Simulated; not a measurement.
# Simulated XPS, UPS and emission spectra of TaAs

What would valence photoemission of TaAs look like, and what sets its shape?

Method: DFT, PBEsol, plane-wave PAW, default files, scalar-relativistic, in the first sound run; inputs show where later runs differ.

## 1. The starting structure

The structure is tetragonal, space group I4_1md (No. 109). The conventional cell has a = 3.444 Å, b = 3.444 Å, c = 11.736 Å, α = 90.00°, β = 90.00°, γ = 90.00°. Nearest to Ta lie 6 As at 2.61 to 2.62 Å. Nearest to As lie 6 Ta at 2.61 to 2.62 Å. Farther neighbours are not listed.

## 2. The base run

First the ground state, then the DOS by atom and shell, which the cross sections turn into spectra. The DOS is taken on a denser mesh than the density.

Contents of input.yaml:

```yaml
crystal:
  lattice:
    - [-1.7218133622, 1.7218133622, 5.8679415361]
    - [1.7218133622, -1.7218133622, 5.8679415361]
    - [1.7218133622, 1.7218133622, -5.8679415361]
  atoms:
    - { symbol: Ta, position: [0.4999673, 0.4999673, 0.0] }
    - { symbol: Ta, position: [0.2499673, 0.7499673, 0.5] }
    - { symbol: As, position: [0.08263212, 0.08263212, 0.0] }
    - { symbol: As, position: [0.83263212, 0.33263212, 0.5] }
kpoints:
  mp_grid: { grid: [14, 14, 14] }
  band_path:
    path:
      - [[0.0, 0.0, 0.0], [0.0, 0.0, 0.5], [0.25, 0.25, 0.25], [0.0, 0.5, 0.0], [0.0, 0.0, 0.0], [0.5, 0.5, -0.5], [0.271525, 0.728475, -0.271525]]
      - [[-0.271525, 0.271525, 0.271525], [0.0, 0.0, 0.0]]
      - [[0.0, 0.0, 0.5], [-0.04305, 0.04305, 0.5]]
      - [[0.5, 0.5, -0.04305], [0.5, 0.5, -0.5]]
    npoints: 10
scf:
  occupations: { method: fermi_dirac, width: 0.05 }
  n_extra_bands: 12
hamiltonian:
  xc: pbesol
  pseudopotentials: { kind: paw }
output:
  forces: true
  stress: true
  dos:
    projected: true
    de: 0.05
    e_range: [-36, 12]
    nscf_kmesh: { grid: [24, 24, 24] }
  fatbands: true
```

On the command line:

```bash
$ dft run input.yaml --threads 2 --pin off --max-ram 4096MiB --backend cpu --events-out ev --progress --plain --runs-dir out
```

Numbers of over 12 decimals in the logs are rounded to 6 here.

The program printed:

```text
basis.fft_grid_basis auto: the FFT boxes are laid along the combinations [[1, 0, 1], [0, 1, 1], [0, 0, 1]] of the cell's own vectors, 3.444, 3.444 and 6.353 Å long. The dense box has 24×24×45 points. Along the cell's own vectors, as sized, it would have 45×45×45, 3.52 times as many. Of the 8 symmetry operations that the crystal satisfies within crystal.symmetry.tolerance (time reversal apart; of a slab, those that ke [...]
scf.n_extra_bands = 12 over 28 filled bands (N_el = 56.0): the run solves 40 bands
Engine: dft, aarch64-unknown-linux-gnu
Pseudopotentials: kind: paw
Pseudopotential: Ta, paw, valence charge 13, recommended cutoff 420 eV (normal), Ta.paw
Pseudopotential: As, paw, valence charge 15, recommended cutoff 420 eV (normal), As.paw
Functional definition: PBEsol
  exchange = pbesol_x
  correlation = pbesol_c
Crystal: 4 atoms, lattice volume = 69.585 Å³
Basis set: ecut = 420 eV, 1371 PW (Γ), FFT grids on a1+a3, a2+a3, a3, exchange–correlation on 48×48×90 points (8 copies of the dense FFT grid, shifted against one another)
Bands: 40, of which v1, the nominal top of the filled ones, is band 28 counted from 1 (27 counted from 0)
Symmetry: 8 space group operations
Space group: I41md (ITA 109), of the structure as read, at distance tolerance 4.1e-5 Å
k-points: 244 of 2744 (time reversal used)
Non-local potential: Ta, projectors of the file, l = 0: 3, l = 1: 2, l = 2: 2, l = 3: 1
Non-local potential: As, projectors of the file, l = 0: 2, l = 1: 2, l = 2: 3, l = 3: 1
PAW form: soft (Blöchl's): semilocal exchange-correlation on the pseudo side does not see the compensation charge
PAW frozen core: Ta, regenerated for the run's functional, and the local potential with it (the file was generated under x = pbe(κ = 0.804, μ = 0.219515), c = pbe(β = 0.066725))
PAW frozen core: As, regenerated for the run's functional, and the local potential with it (the file was generated under x = pbe(κ = 0.804, μ = 0.219515), c = pbe(β = 0.066725))
PAW one-centre angular grid: Ta, 590 points (default); XC on 64 Gauss nodes
PAW one-centre angular grid: As, 590 points (default); XC on 64 Gauss nodes
Initial density: superposition of atomic densities (neutral atoms: chi_scale 0, normalization atom), corrected by the library's trained network
Initial wavefunctions: pseudopotential atomic-orbital guess
Functional: x = pbesol(κ = 0.804, μ = 0.123457), c = pbesol(β = 0.046)
SCF iter   1: F=—  HF=-29241.487157 eV  |F-HF|=—  |Δ(HF+E_count)|=         —  Δρ=7.25e-3  dr2=2.61e-2  ethr=1.77e-3  ⟨swp⟩=5.9  Hψ=40529  notcnv=0  defer=55
preconditioner: auto → Kerker (q_TF=auto, 2.631 Å⁻¹)  [metal: Δε(μ)=0.035 eV  Ē_g=9.749 eV  σ=0.050 eV  W_gap=0.17  n_scr=24 (ndim 8)  ℏωp=19.9 eV  f_vac=0.000  D(μ)=0.40/eV (n_scr^D=0)]
SCF iter   2: F=—  HF=-29241.484357 eV  |F-HF|=—  |Δ(HF+E_count)|=   2.80e-3  Δρ=4.37e-3  dr2=1.04e-2  ethr=4.66e-5  ⟨swp⟩=1.0  Hψ=11712  notcnv=0  defer=392
SCF iter   3: F=—  HF=-29241.482746 eV  |F-HF|=—  |Δ(HF+E_count)|=   1.61e-3  Δρ=4.15e-4  dr2=9.67e-5  ethr=1.86e-5  ⟨swp⟩=2.0  Hψ=11045  notcnv=0  defer=392
SCF iter   4: F=—  HF=-29241.482712 eV  |F-HF|=—  |Δ(HF+E_count)|=   3.39e-5  Δρ=1.99e-4  dr2=1.90e-5  ethr=1.73e-7  ⟨swp⟩=2.0  Hψ=14621  notcnv=0  defer=392
SCF iter   5: F=—  HF=-29241.482707 eV  |F-HF|=—  |Δ(HF+E_count)|=   4.59e-6  Δρ=3.97e-5  dr2=1.21e-6  ethr=3.40e-8  ⟨swp⟩=2.0  Hψ=15240  notcnv=0  defer=392
SCF iter   6: F=—  HF=-29241.482707 eV  |F-HF|=—  |Δ(HF+E_count)|=   6.79e-7  Δρ=1.14e-5  dr2=1.20e-7  ethr=1.79e-10  ⟨swp⟩=9.4  Hψ=44725  notcnv=0
SCF iter   7: F=-29241.482707 eV  HF=-29241.482707 eV  |F-HF|=4.08e-9  |Δ(HF+E_count)|=   3.39e-8  Δρ=2.62e-6  dr2=6.45e-9  ethr=1.79e-10  ⟨swp⟩=4.0  Hψ=27223  notcnv=0
SCF 1 converged in 7 iterations: F = -29241.482707 eV  dr2 = 6.45e-9
  greatest PAW one-centre occupation: 1.000 electrons in one spin orbital (limit 2), on the Ta atom at site 1 (counted from 0), in its partial waves of l = 0
NSCF: frozen V_eff on 94 k-points
NSCF: frozen V_eff on 1063 k-points
SCF converged after 7 iterations
Free energy (F): -29241.482707 eV
Harris-Foulkes:  -29241.482707 eV  (|F-HF|=4.08e-9)
Internal energy: -29241.479126 eV  (E = F + TS)
E sigma→0 (E₀):  -29241.480916 eV
Entropy (-TS):   -0.003581 eV (-0.895 meV/atom)
Fermi energy:    16.880414 eV
--- Per-component energies (eV) ---
  E_band       = -560.305997
  E_kinetic    = 943.224932
  E_local      = -4057.681570  (includes V_loc(G=0)·N_el)
  E_nonlocal   = -1301.068939
  E_hartree    = 2098.693806
  E_xc         = -594.052461
  E_vxc        = -569.867960  (∫ρ·V_xc dr)
  E_paw        = -20133.448807  (= ΣΔE_a)
  E_vpaw       = 227.697920  (= ΣTr[D̂ρ^β])
  E_aug_tail   = 0.000270  (compensation charges beyond the density's cutoff)
  E_ewald      = -6199.506507
  E_core_change = 2.360150  (= ΣΔE_core)
  E_smearing   = -0.003581  (= −TS)
  E_closure    = -0.000000  (closes the sum)
  Σ components = -29241.482707   (vs F -29241.482707, Δ=0.00e0)
--- Forces (eV/Å), atoms counted from 1 ---
  atom   1  Ta    -0.00000000     0.00000000     0.02072206
  atom   2  Ta     0.00000000    -0.00000000     0.02072206
  atom   3  As    -0.00000000    -0.00000000    -0.02071436
  atom   4  As     0.00000000    -0.00000000    -0.02071436
  max |Σ_I F_I| component: 1.54e-5 eV/Å
--- Stress (GPa, compression-positive) ---
       -3.631351       0.000000      -0.000000
        0.000000      -3.631351      -0.000000
       -0.000000       0.000000      -4.252630
  P = ⅓ Tr σ = -3.8384 GPa (-38.384 kbar)
--- Band table (eV; the first three rows and the last of 244) ---
  k-point 0: bands = [... 24 lower, 14.5365, 14.9342, 15.2617, 15.2617, 17.8102, 18.4702, 19.2074, 19.9881, ... 8 higher]
  k-point 1: bands = [... 24 lower, 14.3809, 14.7550, 15.3386, 15.5031, 17.5701, 18.1754, 19.3513, 19.6751, ... 8 higher]
  k-point 2: bands = [... 24 lower, 13.8976, 14.9956, 15.7430, 15.8664, 17.2112, 17.4932, 19.2421, 19.6778, ... 8 higher]
  k-point 243: bands = [... 24 lower, 14.0884, 14.0884, 15.9792, 15.9792, 18.1220, 18.1220, 19.1767, 19.1767, ... 8 higher]
```

Run time: 2.2 min. Hardware: 2 threads of Arm Neoverse V2, shared host; peak memory 1.4 GiB.

Reading the cycles: dr2 is the Hartree energy of the density residual (eV), the measure of convergence; HF is the Harris–Foulkes estimate of the energy, which meets the free energy F at convergence.

This step gave:

```
free energy                                    : -29241.4827 eV
energy at zero smearing                        : -29241.4809 eV
smearing term TS                               : 0.003581 eV
Fermi energy                                   : 16.88 eV
symmetry operations                            : 8
pressure                                       : -3.838 GPa
zero of energy                                 : Fermi level
share of occupied states in no projected shell : 0.0049 of the occupied states in the window
DOS at the Fermi level                         : 0.0678 states/eV/cell
```

Electronic bands along the path, in eV, zero at the Fermi level; # counts the bands kept:

```
     point     #7     #8     #9    #10   #11   #12   #13   #14
         Γ  -2.35  -1.95  -1.62  -1.62  0.93  1.59  2.33  3.10
   halfway  -3.66  -2.04  -0.95  -0.66  0.11  1.06  1.83  3.23
         X  -3.19  -3.19  -1.11  -1.11  2.82  2.82  3.08  3.08
   halfway  -3.20  -3.20  -1.11  -1.11  2.82  2.82  3.08  3.08
         P  -3.21  -3.21  -1.11  -1.11  2.83  2.83  3.07  3.07
   halfway  -3.09  -2.95  -1.25  -1.06  1.15  2.41  2.67  3.02
         N  -2.42  -2.32  -1.58  -0.27  0.14  1.38  2.25  2.46
   halfway  -2.00  -1.97  -1.82  -0.70  0.35  1.17  1.47  2.19
         Γ  -2.35  -1.95  -1.62  -1.62  0.93  1.59  2.33  3.10
   halfway  -2.60  -2.26  -1.23  -1.23  1.02  1.48  2.54  2.67
         M  -2.79  -2.79  -0.90  -0.90  1.24  1.24  2.29  2.29
   halfway  -2.80  -2.13  -1.86   0.09  0.10  1.19  2.16  2.19
         S  -2.42  -2.40  -1.75  -0.09  0.08  1.72  2.14  2.52
jump to S0  -2.42  -2.40  -1.75  -0.09  0.08  1.72  2.14  2.52
   halfway  -2.02  -1.77  -1.67  -0.83  0.38  1.05  1.47  2.16
         Γ  -2.35  -1.95  -1.62  -1.62  0.93  1.59  2.33  3.10
 jump to X  -3.19  -3.19  -1.11  -1.11  2.82  2.82  3.08  3.08
   halfway  -3.19  -3.19  -1.12  -1.12  2.77  2.77  3.06  3.06
         R  -3.17  -3.17  -1.13  -1.13  2.66  2.66  2.99  2.99
 jump to G  -3.17  -3.17  -1.13  -1.13  2.66  2.66  2.99  2.99
   halfway  -2.98  -2.98  -1.20  -1.20  1.69  1.69  2.16  2.16
         M  -2.79  -2.79  -0.90  -0.90  1.24  1.24  2.29  2.29
```

Of the projections kept (Ta s, Ta d, As s, As p, not projected), the largest for each band there; the rest of the weight can lie on other orbitals:

```
point         #7         #8         #9        #10        #11        #12        #13        #14
    Γ  Ta d 0.92  Ta d 0.87  As p 0.55  As p 0.55  Ta d 0.98  Ta d 0.99  Ta d 0.60  Ta d 0.52
    X  As p 0.65  As p 0.65  Ta d 0.57  Ta d 0.57  Ta d 0.87  Ta d 0.87  Ta d 0.90  Ta d 0.90
    P  As p 0.62  As p 0.62  Ta d 0.55  Ta d 0.55  Ta d 0.87  Ta d 0.87  Ta d 0.92  Ta d 0.92
    N  Ta d 0.59  As p 0.57  Ta d 0.93  Ta d 0.56  Ta d 0.98  Ta d 0.93  Ta d 0.69  Ta d 0.85
    Γ  Ta d 0.92  Ta d 0.87  As p 0.55  As p 0.55  Ta d 0.98  Ta d 0.99  Ta d 0.60  Ta d 0.52
    M  Ta d 0.93  Ta d 0.93  As p 0.94  As p 0.94  Ta d 0.99  Ta d 0.99  Ta d 0.98  Ta d 0.98
```

The DOS has structure finer than the step of the table below, so its rows give means over 2 eV, whole bins alone (the curve runs from -24.1 to 7.12 eV). Peaks (eV: height): total -11.2: 4.70, -1.3: 4.93, 3.1: 4.97, 3.7: 4.82; Ta 5d -1.3: 3.81, -1.0: 3.62, 2.7: 3.22, 3.1: 3.31; As 4p -5.6: 1.78, -3.2: 2.44, 3.7: 0.960, 4.6: 1.05; As 4s -11.2: 3.38, 3.1: 0.426; Ta 6s -1.3: 0.358, 3.3: 0.401, 3.7: 0.404, 6.2: 0.535.

* holds the states left over by the projection beside any projected weight of its own. DOS against E, zero at the Fermi level; means over each step; values in states/eV/cell:

```
E (eV)    total    Ta 5d    As 4p    As 4s   Ta 6s   Ta 6p*    As 3d
   -16        0        0        0        0       0        0        0
   -14    0.169  0.00334  0.00547   0.0904  0.0682  0.00127   8.9e-6
   -12     1.82    0.290   0.0649     1.27   0.167   0.0265   1.6e-4
   -10  0.00746  0.00199   4.3e-5  0.00536  1.8e-5   5.6e-5   3.7e-7
    -8   0.0750   0.0122   0.0425  0.00285  0.0166   8.5e-4   6.9e-6
    -6     1.72    0.489    0.966   0.0536   0.185   0.0247   2.7e-4
    -4     2.64    0.989     1.47   0.0465  0.0760   0.0534   7.0e-4
    -2     2.74     1.71    0.872   0.0149  0.0725   0.0780  0.00125
     0     1.55     1.29    0.168   0.0123  0.0206   0.0527  0.00125
     2     3.24     2.48    0.336    0.146   0.145    0.128  0.00156
     4     3.18     1.72    0.721    0.225   0.285    0.223   7.6e-4
     6     1.99    0.557    0.624   0.0493   0.347    0.412   3.3e-4
```

Sums over each group's atoms; a table of it gives point samples, which can step over narrow peaks. Table of DOS of the group by E, zero at the Fermi level; values in states/eV:

```
E (eV)  Ta1: Ta 5d  As3: As 4p  As3: As 4s  Ta1: Ta 6s  As3: As 3d
   -15           0           0           0           0           0
   -14      3.7e-4      3.0e-4      0.0209      0.0205      1.8e-6
   -13      0.0185      0.0274       0.328       0.195      3.8e-5
   -12       0.150      0.0788        1.03       0.210      1.4e-4
   -11       0.139     0.00303       0.375     0.00126      2.6e-5
   -10           0           0           0           0           0
    -9           0           0           0           0           0
    -8           0           0           0           0           0
    -7       0.118       0.386      0.0273       0.140      7.0e-5
    -6       0.688        1.44      0.0603       0.297      4.4e-4
    -5       0.426       0.847      0.0614      0.0718      2.1e-4
    -4       0.916        1.40      0.0541      0.0698      7.4e-4
    -3        1.59        1.93      0.0184      0.0649     0.00112
    -2       0.781       0.458     0.00686      0.0166      5.3e-4
    -1        2.78       0.418      0.0277       0.126     0.00182
     0       0.165      0.0146      8.6e-4      9.3e-4      2.2e-4
     1        1.67       0.174      0.0205      0.0187     0.00166
     2        2.49       0.352       0.126      0.0906     0.00158
     3        2.91       0.557       0.340       0.248     0.00114
     4        1.44       0.701       0.197       0.215      6.0e-4
     5       0.504       0.461      0.0363       0.158      3.0e-4
     6       0.590       0.675      0.0644       0.404      3.6e-4
```

This run's widths, added to any smearing of the DOS itself: Gaussian 0.6 eV, Lorentzian 0.1 eV plus 0.05 an eV of depth. The intensity by binding energy, zero at the Fermi level; values in % of the maximum within 13 eV:

```
binding energy (eV)  21.2 eV  40.8 eV  1486.7 eV  9251.7 eV
                 -1     1.38     1.34       1.53       1.58
                  0     13.1     13.0       13.2       13.0
                  1     97.1     97.1       96.9       96.7
                  2     55.2     52.8       58.8       56.9
                  3     73.0     65.6       84.3       80.3
                  4     47.7     41.6       58.3       57.2
                  5     30.5     26.1       39.4       40.6
                  6     31.2     26.3       41.2       44.1
                  7     9.62     7.93       14.1       16.5
                  8     1.71     1.67       3.05       4.14
                  9    0.829     1.18       2.55       4.32
                 10    0.781     2.08       5.29       10.2
                 11     2.80     12.6       33.4       66.9
                 12        -     10.3       34.5       73.5
                 13        -     2.93       12.9       29.8
                 14        -    0.957       4.20       9.80
                 15        -    0.429       1.43       3.07
                 16        -    0.269      0.790       1.61
                 17        -    0.192      0.522       1.03
                 18        -    0.147      0.377      0.722
                 19        -    0.117      0.288      0.540
                 20        -   0.0964      0.229      0.421
                 21        -   0.0811      0.188      0.339
                 22        -   0.0695      0.157      0.279
                 23        -   0.0603      0.133      0.234
                 24        -   0.0530      0.115      0.200
```

Maxima picked by a test of local sharpness, so broad peaks and shoulders can be missing; peaks within 0.45 eV of a curve's cut are left out. Valence peaks, by row:

```
photon energy (eV)  binding energy (eV)  height (% of the maximum within 13 eV)  main shell  its share (%)
              21.2                  5.7                                   35.04       Ta 5d          73.46
              21.2                 2.85                                   73.93       Ta 5d          81.97
              21.2                 1.15                                     100       Ta 5d           96.4
              40.8                 11.4                                   16.84       Ta 5d          83.03
              40.8                  5.7                                   29.85       Ta 5d          88.35
              40.8                  2.8                                   66.87       Ta 5d          92.98
              40.8                 1.15                                     100       Ta 5d          98.57
              1487                11.45                                   47.53       As 4s          69.39
              1487                  5.7                                   45.47       Ta 5d          53.82
              1487                  2.9                                   84.78       Ta 5d           67.5
              1487                 1.15                                     100       Ta 5d          91.45
              9252                 11.5                                   97.03       As 4s          83.31
              9252                  5.7                                   47.87       Ta 5d          49.43
              9252                  2.9                                   80.68       Ta 5d          68.59
              9252                 1.15                                     100       Ta 5d          88.44
```

(Part 1 of 4 ends here.)

[Logs are printed without paths, hosts, clocks, repeated set-up lines and the standing remarks that a program may print on its own settings, such as how far it seeks lower states.]

[Hosts, paths, dates, database ids (printed as entryN), source tags and the programs' standing remarks are cut or masked in the printed files.]

[Maps of the electrostatic potential energy from the program leave out the sawtooth potential of an applied field or a dipole correction, so their vacuum need not be flat; work functions include it.]

[Peak lists hold at most the 14 tallest peaks of each spectrum; further lines can be left out.]
